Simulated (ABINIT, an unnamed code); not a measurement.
Computed results, one entry a study.

TiO2 (P-3m1): modes at Γ and the response to a field. Symmetry: P-3m1, No. 164, trigonal system. Conventional cell: a = 2.936 Å, b = 2.936 Å, c = 4.498 Å, α = 90.00°, β = 90.00°, γ = 120.00°. Nearest to Ti lie 6 O at 1.94 Å. Nearest to O lie 3 Ti at 1.94 Å. Farther neighbours and most contacts between anions are not listed. The calculation used DFT LDA, scalar-relativistic, plane waves, PseudoDojo norm-conserving pseudopotentials in ABINIT 10.8.3, with cutoff 38 Ha, 9×9×4 k-mesh, nonlocal form spherical harmonics, fixed occupations, q point (0, 0, 0), field response on, tolvrs 1.00e-10 in one of its runs. The space group after relaxation is P-3m1, the volume per atom is 11.2 Å³ and the highest optical zone-centre mode (no LO-TO term) is 606.9 cm⁻¹. The lowest optical zone-centre mode is 206.5 cm⁻¹ and the highest mode moved by the LO-TO term is 749.6 cm⁻¹. The mean high-frequency dielectric constant is 5.78, the largest Born charge in size (third of the trace) is 5.33 e and the mean static dielectric constant is 64.5. The imaginary optical modes at the zone centre (no q mesh in this session) are none. At the LDA level the optical modes of TiO2 (P-3m1) at the zone centre (no LO-TO term) run from 206 to 607 cm⁻¹. The base run prints -0.52 GPa, mostly the error of a finite basis; the relaxation, with a smoothed and higher cutoff, had brought the cell to rest. The structure was built from a prototype and need not be the compound's stable phase. These are harmonic frequencies at zero temperature: anharmonic shifts and linewidths and thermal expansion are left out.

Measured cost of this study's runs, whether or not they are used above (LDA, TiO2, 3 atoms, k-mesh 9×9×4), on shared hosts:

| program | run | cutoff | hardware | runs | wall time |
| --- | --- | --- | --- | --- | --- |
| unnamed code | SCF | 1034 eV | 4 threads of Intel Xeon Platinum 8488C (Sapphire Rapids) | 1 | 0.96 s |
| unnamed code | cell relaxation | 1034 eV | 4 threads of Intel Xeon Platinum 8488C (Sapphire Rapids) | 2 | 3 to 4.3 s each |

Each time is that of one step. Some steps read the files of earlier runs, which need not all be listed here.

[Hosts, paths, dates, database ids (printed as entryN), source tags and the programs' standing remarks are cut or masked in the printed files.]
